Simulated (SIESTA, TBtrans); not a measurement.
# 13 atomic layers of ZnS(001), S-terminated, between Fe(100) leads (relaxed at zero bias, lead layers held): electron transport, part 2 of 3

A study of how the conductance of 13 atomic layers of ZnS(001), S-terminated, between Fe(100) leads (relaxed at zero bias, lead layers held) changes with the level of theory. The current runs along the third cell vector; the first and last atoms are layers of the leads.

SIESTA 5.4.2 and TBtrans 5.4.2; PBE, numerical atomic orbitals (DZP), PseudoDojo norm-conserving files converted to PSML; other levels are named step by step (the session's first sound run).

So far. Step 3 (One principal layer of the lead): SIESTA lists orbital radii in bohr. The longest on the lead's atoms, 6.58 bohr, is 3.48 Å, so two such orbitals overlap up to 6.96 Å; the nearest atoms of layers two apart are 10.11 Å apart. The projectors of the pseudopotentials let the Hamiltonian reach a little farther than the overlap. Step 4 (Self-consistent junction, 0 V, case PBE, DZP, periodic): This run is periodic; the leads' self-energies come in only at the next step.

## 5. Transmission at zero bias, case PBE, DZP, periodic

This step: PBE, numerical atomic orbitals (DZP), PseudoDojo norm-conserving files converted to PSML; Hamiltonian of the periodic cell between leads' self-energies (TBtrans 5.4.2).

T(E) comes from the Green function of the saved Hamiltonian with both leads attached, energy by energy.

File TBT.fdf:

```
TS.Voltage 0 eV
TBT.HS DEV.TSHS
%block TBT.k
  8 0 0 0.0
  0 8 0 0.0
  0 0 1 0.0
%endblock TBT.k
%block TBT.Contour.line
  from -1.02 eV to 1.02 eV
  delta 0.04 eV
  method mid-rule
%endblock TBT.Contour.line
TBT.T.Bulk true
TBT.DOS.Gf true
TBT.T.Eig 3
TBT.Elecs.Eta 0.0001 eV
%include DEV.fdf
```

Started as:

```sh
> OMP_NUM_THREADS=1 mpirun -n 8 tbtrans TBT.fdf > periodic.tbt0.out
```

Wall time 9.4 min (8 MPI ranks of Arm Neoverse V1, shared host); peak memory 0.61 GiB.

This step gave:

* transmission of spin up: 0.01213
* transmission of spin down: 0.001762
* open channels, spin up: 4.151
* open channels, spin down: 1.904
* conductance: 0.007855 G₀
* conductance per area: 3.80e12 S/m²
* thermopower: -41.90 μV/K

Each spin. Table of transmission by energy, zero at the Fermi level:

```csv
energy (eV),up,down
-1.000,9.2e-4,1.8e-5
-0.920,0.00115,1.6e-5
-0.800,0.00234,9.8e-6
-0.720,0.00258,1.3e-5
-0.600,0.00307,1.7e-5
-0.520,0.00356,1.8e-5
-0.440,0.00423,1.7e-5
-0.320,0.00566,1.7e-5
-0.240,0.00692,9.7e-5
-0.160,0.00844,0.00371
-0.040,0.0126,0.00126
0.000,0.0121,0.00176
0.040,0.0138,0.00306
0.120,0.0416,0.00805
0.160,0.0130,0.0601
0.240,0.0160,0.0442
0.320,0.0214,0.0201
0.440,0.0288,0.00370
0.520,0.0350,0.00206
0.600,0.0426,0.00256
0.720,0.0554,0.0168
0.800,0.0649,0.0221
0.920,0.0819,0.00739
1.000,0.0955,0.0130
```

At the mean Fermi level; k in fractions of b1, b2. Transmission by k, spin up:

```csv
k1,k2,weight,t
-0.375,0,0.03125,1.07e-4
-0.25,0,0.03125,4.31e-4
-0.125,0,0.03125,0.02549
0,0,0.01562,0.6686
0.5,0,0.01562,6.88e-5
-0.375,0.125,0.03125,3.67e-6
-0.25,0.125,0.03125,1.47e-5
-0.125,0.125,0.03125,6.89e-4
0,0.125,0.03125,0.02592
0.125,0.125,0.03125,6.89e-4
0.25,0.125,0.03125,1.47e-5
0.375,0.125,0.03125,3.67e-6
0.5,0.125,0.03125,3.11e-6
-0.375,0.25,0.03125,4.95e-7
-0.25,0.25,0.03125,8.97e-7
-0.125,0.25,0.03125,1.45e-5
0,0.25,0.03125,4.15e-4
0.125,0.25,0.03125,1.45e-5
0.25,0.25,0.03125,8.97e-7
0.375,0.25,0.03125,4.95e-7
0.5,0.25,0.03125,6.56e-7
-0.375,0.375,0.03125,1.12e-5
-0.25,0.375,0.03125,4.90e-7
-0.125,0.375,0.03125,3.74e-6
0,0.375,0.03125,1.08e-4
0.125,0.375,0.03125,3.74e-6
0.25,0.375,0.03125,4.90e-7
0.375,0.375,0.03125,1.12e-5
0.5,0.375,0.03125,3.35e-6
-0.375,0.5,0.03125,3.39e-6
-0.25,0.5,0.03125,6.59e-7
-0.125,0.5,0.03125,3.09e-6
0,0.5,0.01562,6.96e-5
0.5,0.5,0.01562,6.13e-6
```

Mulliken DOS an atom, spin up over height of the atomic layer and energy from the Fermi level.

Ten even steps from '_' (0.00 states/eV) to '@' (2.24 states/eV), each cell a mean:
```
____________________________________
____________________________________
____________________________________
____________________________________
____________________________________
____________________________________
____________________________________
____________________________________
__________________________________..
..____________________________......
....__________________________..::--
::..__________________________..::--
::..__________________________..::--
--..__________________________..::--
--..__________________________..--==
--..__________________________..----
--::__________________________::----
==::__________________________::==--
==::__________________________::====
==--__________________________--====
++--________________________..++**##
@@--__________________________--@@@@
```
Columns: height of the atomic layer (Å) from 9.18 to 32.1 (not evenly spaced); rows upwards: energy from the Fermi level (eV) from -1 to 1.

At the mean Fermi level; k in fractions of b1, b2. Transmission by k, spin down:

```csv
k1,k2,weight,t
-0.375,0,0.03125,2.27e-4
-0.25,0,0.03125,1.09e-6
-0.125,0,0.03125,0.02648
0,0,0.01562,6.11e-5
0.5,0,0.01562,9.19e-5
-0.375,0.125,0.03125,1.60e-5
-0.25,0.125,0.03125,2.85e-7
-0.125,0.125,0.03125,2.26e-6
0,0.125,0.03125,0.02559
0.125,0.125,0.03125,2.26e-6
0.25,0.125,0.03125,2.85e-7
0.375,0.125,0.03125,1.60e-5
0.5,0.125,0.03125,3.45e-5
-0.375,0.25,0.03125,2.59e-6
-0.25,0.25,0.03125,1.08e-6
-0.125,0.25,0.03125,9.07e-8
0,0.25,0.03125,2.28e-4
0.125,0.25,0.03125,9.07e-8
0.25,0.25,0.03125,1.08e-6
0.375,0.25,0.03125,2.59e-6
0.5,0.25,0.03125,4.57e-5
-0.375,0.375,0.03125,0.001512
-0.25,0.375,0.03125,3.98e-6
-0.125,0.375,0.03125,1.23e-5
0,0.375,0.03125,1.90e-4
0.125,0.375,0.03125,1.23e-5
0.25,0.375,0.03125,3.98e-6
0.375,0.375,0.03125,0.001512
0.5,0.375,0.03125,4.63e-5
-0.375,0.5,0.03125,4.74e-5
-0.25,0.5,0.03125,2.42e-4
-0.125,0.5,0.03125,1.76e-5
0,0.5,0.01562,5.20e-5
0.5,0.5,0.01562,3.22e-5
```

Mulliken DOS an atom, spin down over height of the atomic layer and energy from the Fermi level.

log10 of the mean of each cell in states/eV. Values, 12 rows by 16 columns:
```
-0.3 -0.3 -1.4 -1.5 -1.8 -1.9 -1.8 -2.0 -1.8 -2.0 -1.8 -1.6 -1.4 -0.4 -0.3 -0.3
-0.6 -0.4 -1.5 -1.6 -1.7 -1.8 -1.6 -1.8 -1.6 -1.9 -1.7 -1.7 -1.5 -0.4 -0.5 -0.4
-0.7 -0.4 -1.5 -1.8 -2.1 -2.4 -2.4 -2.6 -2.3 -2.4 -2.2 -1.8 -1.5 -0.5 -0.6 -0.5
-0.6 -0.3 -1.0 -1.2 -1.7 -2.0 -2.2 -2.4 -2.2 -2.1 -1.7 -1.2 -1.0 -0.4 -0.6 -0.7
-0.4 -0.1 -0.6 -0.8 -1.4 -1.7 -1.9 -2.0 -1.9 -1.8 -1.5 -0.9 -0.7 -0.2 -0.4 -0.7
-0.3  0.0 -0.7 -1.0 -1.5 -1.8 -2.0 -2.2 -2.0 -1.9 -1.5 -1.0 -0.7  0.0 -0.2 -0.5
-0.2  0.0 -0.9 -1.2 -1.7 -2.2 -2.5 -2.6 -2.5 -2.2 -1.8 -1.2 -0.9  0.0 -0.1 -0.5
-0.3 -0.3 -0.9 -1.3 -1.9 -2.4 -2.7 -2.9 -2.8 -2.4 -1.9 -1.4 -1.0 -0.3 -0.3 -0.3
-0.2 -0.3 -1.1 -1.5 -2.1 -2.7 -3.1 -3.4 -3.2 -2.7 -2.2 -1.6 -1.2 -0.4 -0.2 -0.2
-0.1 -0.2 -1.1 -1.5 -2.1 -2.7 -3.1 -3.3 -3.2 -2.7 -2.2 -1.6 -1.2 -0.3 -0.1  0.0
-0.1 -0.2 -1.1 -1.6 -2.1 -2.6 -3.1 -3.3 -3.2 -2.6 -2.2 -1.6 -1.2 -0.2 -0.1  0.0
 0.0 -0.2 -1.2 -1.6 -2.1 -2.7 -3.1 -3.4 -3.2 -2.7 -2.2 -1.6 -1.2 -0.2  0.0  0.1
```
Columns: height of the atomic layer (Å) from 9.18 to 32.1 (not evenly spaced); rows upwards: energy from the Fermi level (eV) from -1 to 1.

Each spin. The open channels of the lead by energy, zero at the Fermi level:

```csv
energy (eV),up,down
-1.000,5.86,4.54
-0.920,5.67,4.90
-0.800,5.20,5.10
-0.720,4.96,5.23
-0.600,4.90,5.10
-0.520,4.71,3.98
-0.440,4.46,3.67
-0.320,4.28,3.04
-0.240,4.59,2.40
-0.160,4.21,2.09
-0.040,3.96,1.90
0.000,4.15,1.90
0.040,4.03,1.84
0.160,2.86,1.47
0.240,2.23,1.34
0.320,2.24,1.47
0.440,1.95,1.66
0.520,2.17,1.81
0.600,2.17,2.31
0.720,2.17,2.31
0.800,2.17,2.56
0.920,2.17,3.18
1.000,2.17,3.99
```

Each spin; device region. Table of density of states by energy, zero at the Fermi level; read off at these points; values in states/eV:

```csv
energy (eV),up,down
-1.000,17.8,9.76
-0.920,13.8,10.8
-0.880,15.8,9.78
-0.800,9.68,8.83
-0.720,9.32,9.70
-0.640,8.59,8.79
-0.600,8.03,8.08
-0.520,7.54,7.36
-0.440,6.89,5.99
-0.360,6.79,6.25
-0.320,7.00,7.13
-0.240,6.25,5.33
-0.160,5.98,8.94
-0.120,5.52,10.4
-0.040,5.66,7.18
0.000,4.52,11.8
0.040,4.11,9.14
0.080,7.14,7.27
0.120,3.54,6.87
0.160,2.74,11.7
0.240,2.11,3.93
0.320,2.07,8.66
0.360,1.87,4.60
0.440,1.79,3.57
0.520,1.81,3.16
0.600,1.71,3.48
0.640,1.73,3.59
0.720,1.76,3.81
0.800,1.81,4.34
0.880,1.91,4.76
0.920,1.99,5.28
1.000,2.30,6.86
```

The eigenchannel transmission by energy, zero at the Fermi level:

```csv
energy (eV),channel 1 up,channel 2 up,channel 1 down
-1.000,9.2e-4,3.7e-6,1.8e-5
-0.960,0.00102,2.9e-6,1.7e-5
-0.880,0.00190,2.3e-6,1.2e-5
-0.840,0.00218,2.1e-6,9.7e-6
-0.800,0.00233,1.8e-6,8.8e-6
-0.720,0.00258,1.5e-6,1.2e-5
-0.680,0.00272,1.5e-6,1.4e-5
-0.640,0.00287,1.6e-6,1.5e-5
-0.560,0.00329,1.3e-6,1.7e-5
-0.520,0.00356,1.2e-6,1.7e-5
-0.440,0.00423,1.2e-6,1.6e-5
-0.400,0.00464,1.2e-6,1.5e-5
-0.360,0.00512,1.2e-6,1.4e-5
-0.280,0.00626,1.3e-6,2.7e-5
-0.240,0.00692,1.6e-6,9.6e-5
-0.200,0.00765,1.5e-6,7.5e-4
-0.120,0.00913,1.6e-6,0.00147
-0.080,0.00992,2.0e-6,0.00111
-0.040,0.0126,2.2e-6,0.00126
0.000,0.0121,2.5e-6,0.00176
0.040,0.0138,2.7e-6,0.00306
0.080,0.0177,3.0e-6,0.00473
0.120,0.0416,3.3e-6,0.00805
0.200,0.0139,4.0e-6,0.0441
0.240,0.0160,4.4e-6,0.0442
0.280,0.0193,4.8e-6,0.0603
0.360,0.0236,6.0e-6,0.00974
0.400,0.0261,6.7e-6,0.00756
0.440,0.0288,7.7e-6,0.00370
0.520,0.0350,9.9e-6,0.00206
0.560,0.0385,1.1e-5,0.00209
0.640,0.0467,1.5e-5,0.00408
0.680,0.0510,1.7e-5,0.00985
0.720,0.0554,2.0e-5,0.0168
0.800,0.0649,2.8e-5,0.0221
0.840,0.0701,3.3e-5,0.0319
0.880,0.0757,4.1e-5,0.0126
0.960,0.0884,6.5e-5,0.00727
1.000,0.0954,8.0e-5,0.0130
```

The conductance is 0.00786 G0. That is a thermal mean; T at the Fermi level itself gives 0.00695 G0. The largest eigenchannels at the Fermi level pass 0.012 and 0.0018 (means over the transverse mesh). The thermopower is negative, since T(E) rises through the Fermi level. A single transverse k-point gives 75 % of T at the Fermi level, so the value hangs on the mesh. By hand: With G0 = 2e²/h = 77.48 µS, G = 0.00786 × 77.48 µS = 0.609 µS, a resistance of 1.64 MΩ a cell. Per area that is a resistance of 0.263 Ω µm². The largest transmission for spin up lies at normal incidence, 0.67. The largest transmission for spin down lies at k = (-0.12, 0.00), 0.026.

## 6. The junction at zero bias, case basis SZP

This step: PBE, numerical atomic orbitals (SZP), PseudoDojo norm-conserving files converted to PSML; periodic run of the junction (SIESTA 5.4.2).

Changed here: basis SZP. A smaller basis is cheaper as a rule and a larger one more complete; the conductance shows what that is worth. The electrode was run again at this level first.

File DEV.fdf:

```
SystemLabel DEV
NumberOfAtoms 47
NumberOfSpecies 3
%block ChemicalSpeciesLabel
  1 26 Fe
  2 16 S
  3 30 Zn
%endblock ChemicalSpeciesLabel
LatticeConstant 1.0 Ang
%block LatticeVectors
  4.002224 0.000000 0.000000
  0.000000 4.002224 0.000000
  0.000000 0.000000 41.250048
%endblock LatticeVectors
AtomicCoordinatesFormat Ang
%block AtomicCoordinatesAndAtomicSpecies
  0.000000 0.000000 0.707500 1
  2.001112 2.001112 0.707500 1
  2.001112 0.000000 2.122500 1
  0.000000 2.001112 2.122500 1
  0.000000 0.000000 3.537500 1
  2.001112 2.001112 3.537500 1
  2.001112 0.000000 4.952500 1
  0.000000 2.001112 4.952500 1
  0.000000 0.000000 6.367500 1
  2.001112 2.001112 6.367500 1
  2.001112 0.000000 7.782500 1
  0.000000 2.001112 7.782500 1
  0.000000 -0.000000 9.184347 1
  2.001112 2.001112 9.184659 1
  2.001112 0.000000 10.601529 1
  0.000000 2.001112 10.662586 1
  -0.000000 0.000000 11.969353 2
  2.001112 -0.000000 13.400583 3
  2.001112 2.001112 14.665884 2
  -0.000000 2.001112 15.981247 3
  0.000000 0.000000 17.285964 2
  2.001112 0.000000 18.606121 3
  2.001112 2.001112 19.918472 2
  -0.000000 2.001112 21.233911 3
  0.000000 0.000000 22.550927 2
  2.001112 -0.000000 23.857553 3
  2.001112 2.001112 25.170411 2
  0.000000 2.001112 26.437065 3
  0.000000 0.000000 27.866274 2
  2.001112 0.000000 29.169276 1
  0.000000 2.001112 29.233770 1
  0.000000 0.000000 30.654161 1
  2.001112 2.001112 30.653930 1
  2.001112 -0.000000 32.058117 1
  -0.000000 2.001112 32.061525 1
  0.000000 0.000000 33.467548 1
  2.001112 2.001112 33.467548 1
  2.001112 0.000000 34.882548 1
  0.000000 2.001112 34.882548 1
  0.000000 0.000000 36.297548 1
  2.001112 2.001112 36.297548 1
  2.001112 0.000000 37.712548 1
  0.000000 2.001112 37.712548 1
  0.000000 0.000000 39.127548 1
  2.001112 2.001112 39.127548 1
  2.001112 0.000000 40.542548 1
  0.000000 2.001112 40.542548 1
%endblock AtomicCoordinatesAndAtomicSpecies
%block DM.InitSpin
  1 2.50
  2 2.50
  3 2.50
  4 2.50
  5 2.50
  6 2.50
  7 2.50
  8 2.50
  9 2.50
  10 2.50
  11 2.50
  12 2.50
  13 2.50
  14 2.50
  15 2.50
  16 2.50
  30 2.50
  31 2.50
  32 2.50
  33 2.50
  34 2.50
  35 2.50
  36 2.50
  37 2.50
  38 2.50
  39 2.50
  40 2.50
  41 2.50
  42 2.50
  43 2.50
  44 2.50
  45 2.50
  46 2.50
  47 2.50
%endblock DM.InitSpin
XC.Functional GGA
XC.Authors PBE
PAO.BasisSize SZP
PAO.EnergyShift 0.01 Ry
PAO.SplitNorm 0.15
Mesh.Cutoff 300 Ry
ElectronicTemperature 300 K
Spin polarized
MaxSCFIterations 200
SCF.MustConverge true
SCF.DM.Tolerance 0.0001
SCF.H.Tolerance 0.001 eV
SCF.Mixer.Method Pulay
SCF.Mixer.Weight 0.05
SCF.Mixer.History 10
WriteMullikenPop 1
%block kgrid.MonkhorstPack
  6 0 0 0.0
  0 6 0 0.0
  0 0 2 0.0
%endblock kgrid.MonkhorstPack
%block TS.Elecs
  Left
  Right
%endblock TS.Elecs
%block TS.Elec.Left
  HS ELEC.TSHS
  DM-init bulk
  chemical-potential Left
  semi-inf-direction -A3
  electrode-position 1
  bulk true
  Eta 0.0001 eV
  Out-of-core true
  tbt.Out-of-core false
%endblock TS.Elec.Left
%block TS.Elec.Right
  HS ELEC.TSHS
  DM-init bulk
  chemical-potential Right
  semi-inf-direction +A3
  electrode-position end -1
  bulk true
  Eta 0.0001 eV
  Out-of-core true
  tbt.Out-of-core false
%endblock TS.Elec.Right
%block TS.ChemPots
  Left
  Right
%endblock TS.ChemPots
%block TS.ChemPot.Left
  mu V/2
  contour.eq
    begin
      C-Left
      T-Left
    end
%endblock TS.ChemPot.Left
%block TS.Contour.C-Left
  part circle
  from -150.0 eV + V/2 to -10 kT + V/2
  points 40
  method g-legendre
%endblock TS.Contour.C-Left
%block TS.Contour.T-Left
  part tail
  from prev to inf
  points 10
  method g-fermi
%endblock TS.Contour.T-Left
%block TS.ChemPot.Right
  mu -V/2
  contour.eq
    begin
      C-Right
      T-Right
    end
%endblock TS.ChemPot.Right
%block TS.Contour.C-Right
  part circle
  from -150.0 eV - V/2 to -10 kT - V/2
  points 40
  method g-legendre
%endblock TS.Contour.C-Right
%block TS.Contour.T-Right
  part tail
  from prev to inf
  points 10
  method g-fermi
%endblock TS.Contour.T-Right
TS.Elecs.Neglect.Principal true
TS.Contours.Eq.Pole 2.5 eV
%block TS.Contours.nEq
  neq
%endblock TS.Contours.nEq
%block TS.Contour.nEq.neq
  part line
  from -|V|/2 - 5 kT to |V|/2 + 5 kT
  delta 0.02 eV
  method mid-rule
%endblock TS.Contour.nEq.neq
Diag.ParallelOverK true
SaveElectrostaticPotential true
DM.UseSaveDM true
SolutionMethod diagon
TS.HS.Save true
```

Started as:

```sh
> OMP_NUM_THREADS=1 mpirun -n 8 siesta DEV.fdf > szp.scf0.out
```

Run time: 15 min. Hardware: 8 MPI ranks; peak memory 2.3 GiB.

This step gave:

```
free energy  : -152127.6177 eV
Fermi energy : -2.709 eV
orbitals     : 583
```

[end of part 2 of 3]

[Logs are printed without paths, hosts, clocks, repeated set-up lines and the standing remarks that a program may print on its own settings, such as how far it seeks lower states.]

[Hosts, paths, dates, database ids (printed as entryN), source tags and the programs' standing remarks are cut or masked in the printed files.]
